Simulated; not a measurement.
The crystal is WTe2/WTe2 (bilayer of trigonal-prismatic sheets, stacked parallel).

The cell holds 6 atoms: 2 W and 4 Te. Its edges and angles: a = 3.509 Å, b = 3.509 Å, c = 44.300 Å, α = 90.0°, β = 90.0°, γ = 120.0°. Regions: layer 1 (WTe2), 3 atoms (1 W and 2 Te); layer 2 (WTe2), 3 atoms (1 W and 2 Te). Vacuum lies along c.

```xyz
6
Lattice="3.5092 0.0000 0.0000 -1.7546 3.0391 0.0000 0.0000 0.0000 44.3000" Properties=species:S:1:pos:R:3
W     0.0000    2.0261   18.7029
Te    1.7546    1.0130   20.5265
Te    1.7546    1.0130   16.8810
W     0.0000    0.0000   25.5951
Te    0.0000    2.0261   27.4190
Te    0.0000    2.0261   23.7752
```

The structure was relaxed with PBE-D3(BJ). At the settings of the band run the largest force is still 0.16 eV/Å. The runs that relaxed it are not among those shown. Spin-orbit coupling is left out unless a run names it.

Gaps computed with an electronic-structure code without a self-energy: PBE 1.04 eV and HSE06 1.44 eV.

Q: Estimate the G0W0@PBE gap with 6×6×1 mesh, 696 empty bands, screening to 75 eV, PAW set soft_1 files.

About 1.47 eV: on its mesh the run moves the gap from 1.11 eV by +0.36 eV. A band edge moves to another state on the way. Among the scalar-relativistic levels given, HSE06 is nearest (−0.03 eV). Bands and cutoff are finite, so the gap is not at the basis limit. The miss can reach some tenths of an eV and take either sign; the mesh is an error of its own. The mesh in the plane is coarse for a sheet; gap and any exciton binding can still move on denser ones. The many-body steps are scalar-relativistic: spin-orbit coupling is not in them.

What the underlying runs cost (Te2W, 6 atoms, k-mesh 6×6×1, cutoff 420 eV), all on 8 threads of Intel Xeon at 2.80GHz (Skylake/Cascade Lake), shared host:

| run | level | empty bands | screening cutoff | frequencies | wall time |
| --- | --- | --- | --- | --- | --- |
| SCF and bands | PBE | – | – | – | 9 s |
| G0W0 | PBE | 696 | 75 eV | contour deformation | 8.8 min |
| SCF and bands | HSE06 | – | – | – | 2 min |

[Paths, hosts, dates, memory and timing lines, banners, echoed tables and standing remarks are left out of the program output.]

[Logs are printed without paths, hosts, clocks, repeated set-up lines and the standing remarks that a program may print on its own settings, such as how far it seeks lower states.]

[Runs of the session that timed out or met a known fault of the program may be left out.]

[Cells called generated may have been cut or substituted from an entry of the Crystallography Open Database or the Materials Project.]

[Hosts, paths, dates, database ids (printed as entryN), source tags and the programs' standing remarks are cut or masked in the printed files.]
